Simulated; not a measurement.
# Simulated STM of Au(100)-(3x1)-Te, hollow site

Aim: Tersoff-Hamann images and vacuum spectra of Au(100)-(3x1)-Te, hollow site.

Main program and level: unnamed code; plane-wave DFT, LDA, built-in PAW, in the first sound run; inputs show where later runs differ.

### Step 1. The starting structure

The cell holds 13 atoms: 12 Au and 1 Te. Its edges and angles: a = 8.655 Å, b = 2.885 Å, c = 25.030 Å, α = 90.0°, β = 90.0°, γ = 90.0°. Vacuum lies along c.

### Step 2. Relaxation

The structure is relaxed first, because levels and dipoles at a surface follow the positions of the outer atoms.

input.yaml

```yaml
crystal:
  lattice:
    - [8.6549870017, 0.0, 0.0]
    - [0.0, 2.8849956672, 0.0]
    - [0.0, 0.0, 25.0295297851]
  atoms:
    - { symbol: Au, position: [0.16666667, 0.5, 0.3395988687] }
    - { symbol: Au, position: [0.5, 0.5, 0.3395988687] }
    - { symbol: Au, position: [0.83333333, 0.5, 0.3395988687] }
    - { symbol: Au, position: [0.0, 0.0, 0.4211025972] }
    - { symbol: Au, position: [0.33333333, 0.0, 0.4211025972] }
    - { symbol: Au, position: [0.66666667, 0.0, 0.4211025972] }
    - { symbol: Au, position: [0.16666667, 0.5, 0.5026063257] }
    - { symbol: Au, position: [0.5, 0.5, 0.5026063257] }
    - { symbol: Au, position: [0.83333333, 0.5, 0.5026063257] }
    - { symbol: Au, position: [0.0, 0.0, 0.5841100542] }
    - { symbol: Au, position: [0.33333333, 0.0, 0.5841100542] }
    - { symbol: Au, position: [0.66666667, 0.0, 0.5841100542] }
    - { symbol: Te, position: [0.1666666667, 0.5, 0.6604011313] }
kpoints:
  mp_grid: { grid: [4, 10, 1] }
hamiltonian:
  xc: lda
scf:
  occupations: { method: fermi_dirac, width: 0.1 }
  convergence: { dr2_threshold: 1.0e-08 }
efield:
  axis: 3
  dipole_correction: true
  ramp_position: 0.97
  ramp_width: 0.06
relax:
  f_tol: 0.015
  max_steps: 90
  constraints: [{ sites: [0, 1, 2, 3, 4, 5] }]
output:
  write_potential: true
  write_density: true
  volumetric_format: npy
```

On the command line:

```console
> dft run input.yaml --threads 4 --pin off --max-ram 6144MiB --backend cpu --events-out ev --progress --plain --runs-dir out
```

Numbers of over 12 decimals in the logs are rounded to 6 here.

The program printed:

```text
Engine: dft, aarch64-unknown-linux-gnu
Pseudopotentials: kind: paw
Pseudopotential: Au, paw, valence charge 19, recommended cutoff 420 eV (normal), Au.paw
Pseudopotential: Te, paw, valence charge 16, recommended cutoff 420 eV (normal), Te.paw
Functional definition: SPW92
  exchange = slater_x
  correlation = pw_c
Crystal: 13 atoms, lattice volume = 624.977 Å³
Basis set: ecut = 420 eV, 12215 PW (Γ)
Bands: 147, of which v1, the nominal top of the filled ones, is band 122 counted from 1 (121 counted from 0)
Symmetry: 4 space group operations
Space group: Pmm2 (ITA 25), of the structure as read, at distance tolerance 8.5e-5 Å
k-points: 18 of 40
Non-local potential: Au, projectors of the file, l = 0: 3, l = 1: 2, l = 2: 2, l = 3: 1
Non-local potential: Te, projectors of the file, l = 0: 2, l = 1: 2, l = 2: 2, l = 3: 2
PAW form: soft (Blöchl's): semilocal exchange-correlation on the pseudo side does not see the compensation charge
PAW frozen core: Au, regenerated for the run's functional, and the local potential with it (the file was generated under x = pbe(κ = 0.804, μ = 0.219515), c = pbe(β = 0.066725))
PAW frozen core: Te, regenerated for the run's functional, and the local potential with it (the file was generated under x = pbe(κ = 0.804, μ = 0.219515), c = pbe(β = 0.066725))
PAW one-centre angular grid: Au, 590 points (default); XC on 64 Gauss nodes
PAW one-centre angular grid: Te, 590 points (default); XC on 64 Gauss nodes
Initial density: superposition of atomic densities (neutral atoms: chi_scale 0, normalization atom), corrected by the library's trained network
Initial wavefunctions: pseudopotential atomic-orbital guess
Functional: x = slater, c = lda
SCF iter   1: F=—  HF=-161202.914899 eV  |F-HF|=—  |Δ(HF+E_count)|=         —  Δρ=5.68e-3  dr2=1.96e0  ethr=1.77e-3  p=0.049 e·Å  D=1.41e-2 V/Å  ΔV_dip=-0.35 eV  dr2_dipole=9.69e-1  V_vac-E_F(+/−)=4.60/4.96 eV  ⟨swp⟩=7.8  Hψ=11723  notcnv=0  defer=137
efield: sawtooth ramp at fractional position 0.9700 (set: `efield.ramp_position`, or a place that a band, a saddle search or an elastic batch's reference lends), width 0.0600; the density the first Hamiltonian is built on has a dipole p = 0.049 e·Å; the dipole correction subtracts the counter field D = 1.41e-2 V/Å, which shifts the + side's vacuum level by -0.35 eV against the − side's; the planar-averaged density in the ramp window peaks in size at 9.6e-6 e/Å³
preconditioner: auto → LDOS  [metal: Δε(μ)=0.038 eV  Ē_g=8.822 eV  σ=0.100 eV  W_gap=0.10  n_scr=122 (ndim 8)  ℏωp=17.4 eV  f_vac=0.587  D(μ)=4.57/eV (n_scr^D=22)  β→1.0]
SCF iter   2: F=—  HF=-161202.851020 eV  |F-HF|=—  |Δ(HF+E_count)|=   6.39e-2  Δρ=4.37e-3  dr2=3.16e-1  ethr=8.01e-4  p=0.157 e·Å  D=4.54e-2 V/Å  ΔV_dip=-1.14 eV  dr2_dipole=7.77e-2  V_vac-E_F(+/−)=4.46/5.60 eV  ⟨swp⟩=3.0  Hψ=4358  notcnv=0  defer=231
SCF iter   3: F=—  HF=-161202.806610 eV  |F-HF|=—  |Δ(HF+E_count)|=   4.44e-2  Δρ=1.62e-3  dr2=3.21e-2  ethr=1.29e-4  p=0.130 e·Å  D=3.76e-2 V/Å  ΔV_dip=-0.94 eV  dr2_dipole=5.62e-3  V_vac-E_F(+/−)=4.48/5.42 eV  ⟨swp⟩=2.0  Hψ=3846  notcnv=0  defer=231
SCF iter   4: F=—  HF=-161202.799990 eV  |F-HF|=—  |Δ(HF+E_count)|=   6.62e-3  Δρ=2.27e-4  dr2=1.36e-3  ethr=1.32e-5  p=0.138 e·Å  D=3.99e-2 V/Å  ΔV_dip=-1.00 eV  dr2_dipole=3.42e-4  V_vac-E_F(+/−)=4.48/5.48 eV  ⟨swp⟩=2.9  Hψ=4909  notcnv=0  defer=219
SCF iter   5: F=—  HF=-161202.799929 eV  |F-HF|=—  |Δ(HF+E_count)|=   6.15e-5  Δρ=8.88e-5  dr2=1.01e-4  ethr=5.59e-7  p=0.139 e·Å  D=4.04e-2 V/Å  ΔV_dip=-1.01 eV  dr2_dipole=1.17e-6  V_vac-E_F(+/−)=4.48/5.49 eV  ⟨swp⟩=2.3  Hψ=3890  notcnv=0  defer=219
SCF iter   6: F=—  HF=-161202.799950 eV  |F-HF|=—  |Δ(HF+E_count)|=   2.11e-5  Δρ=2.80e-5  dr2=1.22e-5  ethr=4.14e-8  p=0.140 e·Å  D=4.05e-2 V/Å  ΔV_dip=-1.01 eV  dr2_dipole=2.16e-6  V_vac-E_F(+/−)=4.48/5.49 eV  ⟨swp⟩=2.0  Hψ=3674  notcnv=0  defer=219
SCF iter   7: F=—  HF=-161202.799607 eV  |F-HF|=—  |Δ(HF+E_count)|=   3.43e-4  Δρ=6.87e-6  dr2=3.66e-7  ethr=5.00e-9  p=0.140 e·Å  D=4.05e-2 V/Å  ΔV_dip=-1.01 eV  dr2_dipole=3.61e-9  V_vac-E_F(+/−)=4.48/5.49 eV  ⟨swp⟩=2.0  Hψ=3843  notcnv=0  defer=209
SCF iter   8: F=—  HF=-161202.799607 eV  |F-HF|=—  |Δ(HF+E_count)|=   4.69e-7  Δρ=2.50e-6  dr2=5.55e-8  ethr=1.50e-10  p=0.140 e·Å  D=4.05e-2 V/Å  ΔV_dip=-1.01 eV  dr2_dipole=3.99e-9  V_vac-E_F(+/−)=4.48/5.49 eV  ⟨swp⟩=2.3  Hψ=4013  notcnv=0  defer=209
SCF iter   9: F=-161202.799607 eV  HF=-161202.799607 eV  |F-HF|=7.36e-9  |Δ(HF+E_count)|=   4.67e-8  Δρ=8.16e-7  dr2=5.86e-9  ethr=4.10e-12  p=0.140 e·Å  D=4.05e-2 V/Å  ΔV_dip=-1.01 eV  dr2_dipole=7.47e-11  V_vac-E_F(+/−)=4.48/5.49 eV  ⟨swp⟩=10.7  Hψ=18772  notcnv=0
SCF 1 converged in 9 iterations: F = -161202.799607 eV  dr2 = 5.86e-9
  greatest PAW one-centre occupation: 1.003 electrons in one spin orbital (limit 2), on the Au atom at site 5 (counted from 0), in its partial waves of l = 0
relax step   1: F+E_penalty+E_count = -161202.79960723 eV  Δ(F+E_penalty+E_count) = +0.000e0 eV  max|allowed force component| = 9.694e-1 eV/Å  Δτ_max = 0.0000 Å  (9 SCF iters, accepted)
Initial density: handed on by an earlier stage of this run
Initial wavefunctions: those handed on with the density
iter 1 solved again at ethr=1.58e-4 eV; its pass at ethr=3.10e-3 eV (dr2=3.85e-1 eV) is discarded
SCF iter   1: F=—  HF=-161202.951033 eV  |F-HF|=—  |Δ(HF+E_count)|=         —  Δρ=6.37e-3  dr2=3.79e-1  ethr=1.58e-4  p=0.140 e·Å  D=4.05e-2 V/Å  ΔV_dip=-1.01 eV  dr2_dipole=4.96e-2  V_vac-E_F(+/−)=4.49/5.50 eV  ⟨swp⟩=1.9  Hψ=10689  notcnv=0  defer=220
efield: sawtooth ramp at fractional position 0.9700 (set: `efield.ramp_position`, or a place that a band, a saddle search or an elastic batch's reference lends), width 0.0600; the density the first Hamiltonian is built on has a dipole p = 0.140 e·Å; the dipole correction subtracts the counter field D = 4.05e-2 V/Å, which shifts the + side's vacuum level by -1.01 eV against the − side's; the planar-averaged density in the ramp window peaks in size at 6.7e-6 e/Å³
preconditioner: auto → LDOS  [metal: Δε(μ)=0.105 eV  Ē_g=8.890 eV  σ=0.100 eV  W_gap=0.25  n_scr=122 (ndim 8)  ℏωp=17.4 eV  f_vac=0.590  D(μ)=4.78/eV (n_scr^D=22)  β→1.0]
SCF iter   2: F=—  HF=-161202.949333 eV  |F-HF|=—  |Δ(HF+E_count)|=   1.70e-3  Δρ=4.26e-3  dr2=2.84e-1  ethr=1.55e-4  p=0.123 e·Å  D=3.55e-2 V/Å  ΔV_dip=-0.89 eV  dr2_dipole=1.18e-2  V_vac-E_F(+/−)=4.62/5.51 eV  ⟨swp⟩=2.1  Hψ=4447  notcnv=0  defer=220
[...]
SCF iter   8: F=-161202.957359 eV  HF=-161202.957359 eV  |F-HF|=8.35e-9  |Δ(HF+E_count)|=   5.40e-8  Δρ=6.74e-7  dr2=2.45e-9  ethr=4.10e-12  p=0.134 e·Å  D=3.89e-2 V/Å  ΔV_dip=-0.97 eV  dr2_dipole=3.26e-14  V_vac-E_F(+/−)=4.53/5.51 eV  ⟨swp⟩=10.3  Hψ=18201  notcnv=0
SCF 3 converged in 8 iterations: F = -161202.957359 eV  dr2 = 2.45e-9
relax step   3: F+E_penalty+E_count = -161202.95735871 eV  Δ(F+E_penalty+E_count) = -7.035e-2 eV  max|allowed force component| = 8.143e-2 eV/Å  Δτ_max = 0.0521 Å  (8 SCF iters, accepted)
[...]
relax step   4: F+E_penalty+E_count = -161202.95731074 eV  Δ(F+E_penalty+E_count) = +4.798e-5 eV  max|allowed force component| = 5.231e-2 eV/Å  Δτ_max = 0.0621 Å  (8 SCF iters, rejected (line search))
SCF iter   1: F=—  HF=-161202.962551 eV  |F-HF|=—  |Δ(HF+E_count)|=         —  Δρ=1.07e-3  dr2=7.26e-3  ethr=2.96e-5  p=0.134 e·Å  D=3.89e-2 V/Å  ΔV_dip=-0.97 eV  dr2_dipole=4.31e-4  V_vac-E_F(+/−)=4.53/5.50 eV  ⟨swp⟩=3.8  Hψ=7216  notcnv=0  defer=231
efield: sawtooth ramp at fractional position 0.9700 (set: `efield.ramp_position`, or a place that a band, a saddle search or an elastic batch's reference lends), width 0.0600; the density the first Hamiltonian is built on has a dipole p = 0.134 e·Å; the dipole correction subtracts the counter field D = 3.89e-2 V/Å, which shifts the + side's vacuum level by -0.97 eV against the − side's; the planar-averaged density in the ramp window peaks in size at 5.5e-6 e/Å³
preconditioner: auto → LDOS  [metal: Δε(μ)=0.009 eV  Ē_g=8.929 eV  σ=0.100 eV  W_gap=0.02  n_scr=122 (ndim 8)  ℏωp=17.4 eV  f_vac=0.591  D(μ)=4.56/eV (n_scr^D=22)  β→1.0]
SCF iter   2: F=—  HF=-161202.962169 eV  |F-HF|=—  |Δ(HF+E_count)|=   3.82e-4  Δρ=6.50e-4  dr2=7.19e-3  ethr=2.98e-6  p=0.135 e·Å  D=3.91e-2 V/Å  ΔV_dip=-0.98 eV  dr2_dipole=3.73e-4  V_vac-E_F(+/−)=4.53/5.51 eV  ⟨swp⟩=2.8  Hψ=5379  notcnv=0  defer=233
SCF iter   3: F=—  HF=-161202.960591 eV  |F-HF|=—  |Δ(HF+E_count)|=   1.58e-3  Δρ=1.42e-4  dr2=2.19e-4  ethr=2.95e-6  p=0.136 e·Å  D=3.93e-2 V/Å  ΔV_dip=-0.98 eV  dr2_dipole=4.08e-6  V_vac-E_F(+/−)=4.53/5.51 eV  ⟨swp⟩=2.0  Hψ=4391  notcnv=0  defer=233
SCF iter   4: F=—  HF=-161202.960538 eV  |F-HF|=—  |Δ(HF+E_count)|=   5.31e-5  Δρ=5.54e-5  dr2=3.62e-5  ethr=8.96e-8  p=0.135 e·Å  D=3.92e-2 V/Å  ΔV_dip=-0.98 eV  dr2_dipole=1.56e-8  V_vac-E_F(+/−)=4.53/5.51 eV  ⟨swp⟩=2.9  Hψ=5360  notcnv=0  defer=233
SCF iter   5: F=—  HF=-161202.960502 eV  |F-HF|=—  |Δ(HF+E_count)|=   3.67e-5  Δρ=1.43e-5  dr2=2.37e-6  ethr=1.48e-8  p=0.135 e·Å  D=3.92e-2 V/Å  ΔV_dip=-0.98 eV  dr2_dipole=7.49e-9  V_vac-E_F(+/−)=4.53/5.51 eV  ⟨swp⟩=2.2  Hψ=3768  notcnv=0  defer=233
SCF iter   6: F=—  HF=-161202.960126 eV  |F-HF|=—  |Δ(HF+E_count)|=   3.75e-4  Δρ=3.51e-6  dr2=1.29e-7  ethr=9.71e-10  p=0.135 e·Å  D=3.92e-2 V/Å  ΔV_dip=-0.98 eV  dr2_dipole=1.02e-9  V_vac-E_F(+/−)=4.53/5.51 eV  ⟨swp⟩=2.3  Hψ=3808  notcnv=0  defer=233
SCF iter   7: F=-161202.960126 eV  HF=-161202.960126 eV  |F-HF|=7.10e-9  |Δ(HF+E_count)|=   8.54e-8  Δρ=9.18e-7  dr2=5.88e-9  ethr=4.10e-12  p=0.135 e·Å  D=3.92e-2 V/Å  ΔV_dip=-0.98 eV  dr2_dipole=2.90e-10  V_vac-E_F(+/−)=4.53/5.51 eV  ⟨swp⟩=9.3  Hψ=20960  notcnv=0
SCF 5 converged in 7 iterations: F = -161202.960126 eV  dr2 = 5.88e-9
relax step   5: F+E_penalty+E_count = -161202.96012632 eV  Δ(F+E_penalty+E_count) = -2.768e-3 eV  max|allowed force component| = 3.481e-3 eV/Å  Δτ_max = 0.0279 Å  (7 SCF iters, accepted)
NSCF: frozen V_eff on 18 k-points
the band table was solved once a step of the walk had ended and its energy, with any forces and stress, was formed, with the checks that follow a solve (13167 applications of the Hamiltonian). They found nothing against the state; the energy, forces and stress were not computed again (output.eigenvalues in the input reference)
WARN: The output density's exchange-correlation potential varies sharply where the density is thin. Do not read a vacuum level from v_tot or v_xc, or from such a field of the output density. On a cell that repeats whose density bears no net charge and no dipole along the vacuum's axis use v_es (v_loc + v_h of the components); under efield.dipole_correction with no amplitude use v_es + v_field, which holds any externa [...]
SCF converged after 7 iterations
Free energy (F): -161202.960126 eV
Harris-Foulkes:  -161202.960126 eV  (|F-HF|=7.10e-9)
Internal energy: -161202.809902 eV  (E = F + TS)
E sigma→0 (E₀):  -161202.885014 eV
Entropy (-TS):   -0.150225 eV (-11.556 meV/atom)
Fermi energy:    3.972885 eV
Dipole field:    D = 0.039178 V/Å  (p = 0.135315 e·Å, saw-weighted, corrected)
Work function:   Φ+ = 4.5281 eV   Φ− = 5.5087 eV
Levels:          The Fermi level and band energies are counted from a zero that moves with the ramp; work functions are not
--- Per-component energies (eV) ---
  E_band       = -6599.184512
  E_kinetic    = 7442.249177
  E_local      = -406472.661496  (includes V_loc(G=0)·N_el)
  E_nonlocal   = 673.325948
  E_hartree    = 199970.682277
  E_xc         = -2839.584418
  E_vxc        = -3398.708478  (∫ρ·V_xc dr)
  E_paw        = -117593.246133  (= ΣΔE_a)
  E_vpaw       = -4791.147050  (= ΣTr[D̂ρ^β])
  E_aug_tail   = 0.015812  (compensation charges beyond the density's cutoff)
  E_efield     = 0.002651  (sawtooth field / dipole correction)
  E_vefield    = 6.362239  (∫n·V_field dr)
  E_ewald      = 157609.455007
  E_core_change = 6.951273  (= ΣΔE_core)
  E_smearing   = -0.150225  (= −TS)
  E_closure    = -0.000000  (closes the sum)
  Σ components = -161202.960126   (vs F -161202.960126, Δ=0.00e0)
--- Forces (eV/Å), atoms counted from 1 ---
  atom   1  Au    -0.00000000    -0.00000000     0.36868087
  atom   2  Au     0.02763338    -0.00000000     0.33405765
  atom   3  Au    -0.02763338     0.00000000     0.33405765
  atom   4  Au     0.08029418     0.00000000    -0.38407258
  atom   5  Au    -0.08029418    -0.00000000    -0.38407258
  atom   6  Au     0.00000000     0.00000000    -0.27875576
  atom   7  Au    -0.00000000     0.00000000     0.00096183
  atom   8  Au     0.00237591    -0.00000000    -0.00029586
  atom   9  Au    -0.00237591     0.00000000    -0.00029586
  atom  10  Au     0.00092488    -0.00000000     0.00348080
  atom  11  Au    -0.00092488     0.00000000     0.00348080
  atom  12  Au    -0.00000000     0.00000000     0.00012336
  atom  13  Te    -0.00000000    -0.00000000     0.00274284
  max |Σ_I F_I| component: 9.31e-5 eV/Å
--- Band table (eV; the first three rows and the last of 18) ---
  k-point 0: bands = [... 118 lower, 2.1012, 2.1550, 2.2373, 2.2941, 2.4254, 3.3956, 3.8464, 4.7580, ... 21 higher]
  k-point 1: bands = [... 118 lower, 2.0629, 2.1707, 2.2307, 2.4797, 2.9464, 3.8081, 4.1899, 5.1904, ... 21 higher]
  k-point 2: bands = [... 118 lower, 2.1602, 2.2412, 2.6135, 3.1786, 3.7208, 4.0988, 4.6426, 4.8473, ... 21 higher]
  k-point 17: bands = [... 118 lower, 4.1555, 4.3635, 4.4561, 5.1085, 5.1270, 5.4013, 5.9247, 5.9760, ... 21 higher]
--- Relaxed structure (5 steps of the walk, 4 accepted, 0 SCFs on fresh bases) ---
  F+E_penalty+E_count = -161202.96012632 eV   max|allowed force component| = 3.481e-3 eV/Å
  atoms:
    - { symbol: Au, position: [0.166667, 0.500000, 0.339599] }
    - { symbol: Au, position: [0.500000, 0.500000, 0.339599] }
    - { symbol: Au, position: [0.833333, 0.500000, 0.339599] }
    - { symbol: Au, position: [1.6666666615193184e-9, 0.0, 0.421103] }
    - { symbol: Au, position: [0.333333, 0.0, 0.421103] }
    - { symbol: Au, position: [0.666667, 0.0, 0.421103] }
    - { symbol: Au, position: [0.166667, 0.500000, 0.501581] }
    - { symbol: Au, position: [0.496563, 0.500000, 0.500140] }
    - { symbol: Au, position: [0.836770, 0.500000, 0.500140] }
    - { symbol: Au, position: [-0.016350, 0, 0.582705] }
    - { symbol: Au, position: [0.349684, 0, 0.582705] }
    - { symbol: Au, position: [0.666667, 0, 0.577605] }
    - { symbol: Te, position: [0.166667, 0.500000, 0.656547] }
```

It took 3 min on 4 threads of Arm Neoverse V2, shared host; peak memory 2.6 GiB; 12 min of CPU time.

Step by step:

| step | energy less that of the first step (eV) | largest force component (eV/Å) |
| --- | --- | --- |
| 1 | 0.0000 | 0.9694 |
| 2 | -0.0874 | 0.5638 |
| 3 | -0.1578 | 0.0814 |
| 4 | -0.1577 | 0.0523 |
| 5 | -0.1605 | 0.0035 |

Relaxation step 4 was tried and not accepted.

The run keeps the 4 symmetry operations that it works with, so distortions that break them were not tested.

The atoms that moved most (Å):

| atom | dx | dy | dz | length |
| --- | --- | --- | --- | --- |
| Au12 | 0.000 | 0.000 | -0.163 | 0.163 |
| Au11 | 0.142 | 0.000 | -0.035 | 0.146 |
| Au10 | -0.142 | 0.000 | -0.035 | 0.146 |
| Te13 | 0.000 | 0.000 | -0.096 | 0.096 |
| Au9 | 0.030 | 0.000 | -0.062 | 0.069 |
| Au8 | -0.030 | 0.000 | -0.062 | 0.069 |
| Au7 | 0.000 | 0.000 | -0.026 | 0.026 |

Numbers from this step:

```yaml
energy_at_zero_smearing: -161202.8850 eV
work_function_upper_face: 4.528 eV
work_function_lower_face: 5.509 eV
dipole_along_the_normal: 0.1353 e·Å
step_between_the_vacuum_levels: -0.9806 eV
```

The relaxation took 5 steps and lowered the energy by 0.16 eV; the largest force on the free atoms ends at 0.0035 eV/Å.

The work function of the upper face is 4.53 eV.

(Continued in part 2 of 3.)

[Logs are printed without paths, hosts, clocks, repeated set-up lines and the standing remarks that a program may print on its own settings, such as how far it seeks lower states.]

[Hosts, paths, dates, database ids (printed as entryN), source tags and the programs' standing remarks are cut or masked in the printed files.]
